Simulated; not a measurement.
Rows from a G0W0 calculation on ScAlN2 (wurtzite [0001] superlattice) (P3m1) (G0W0 on PBEsol, plane waves, PAW; PAW set soft_1; 6×6×2 mesh, 64 empty bands, screening to 44 eV, PAW set soft_1 files), in eV. Spin-orbit coupling is left out.

The structure was built from a prototype and need not be the compound's stable phase.

| row | k | band | start | Σx | Σc at the solution | Vxc |
| --- | --- | --- | --- | --- | --- | --- |
| A | (0.000, -0.500, 0.000) | v1 | 7.647 | -21.615 | 3.765 | -18.072 |
| B | (0.000, -0.500, 0.000) | c1 | 11.096 | -8.647 | -4.468 | -14.502 |
| C | Γ | v1 | 7.476 | -20.954 | 3.729 | -17.300 |
| D | (0.000, -0.500, 0.000) | c2 | 11.816 | -8.584 | -4.502 | -14.563 |
| E | Γ | c1 | 11.156 | -8.908 | -3.582 | -13.330 |
| F | Γ | c2 | 12.558 | -9.506 | -4.042 | -14.880 |

Q: Work out each quasiparticle level and how far it moved.

The quasiparticle equation reads E = start + Σx + Σc(E) − Vxc.

| row | E (eV) | shift (eV) |
| --- | --- | --- |
| A | 7.868 | +0.222 |
| B | 12.482 | +1.386 |
| C | 7.551 | +0.075 |
| D | 13.294 | +1.478 |
| E | 11.997 | +0.840 |
| F | 13.891 | +1.333 |

The gap over the computed points goes from 3.08 eV to 4.13 eV.

Limits: not at the basis limit.

The run (G0W0, PBEsol, ScAlN2, 8 atoms, k-mesh 6×6×2, cutoff 420 eV, 64 empty bands, screening cutoff 44 eV, contour deformation) took 25 s on 8 threads of Arm Neoverse N1, shared host.

[Runs of the session that timed out or met a known fault of the program may be left out.]

[Cells called generated may have been cut or substituted from an entry of the Crystallography Open Database or the Materials Project.]

[Hosts, paths, dates, database ids (printed as entryN), source tags and the programs' standing remarks are cut or masked in the printed files.]
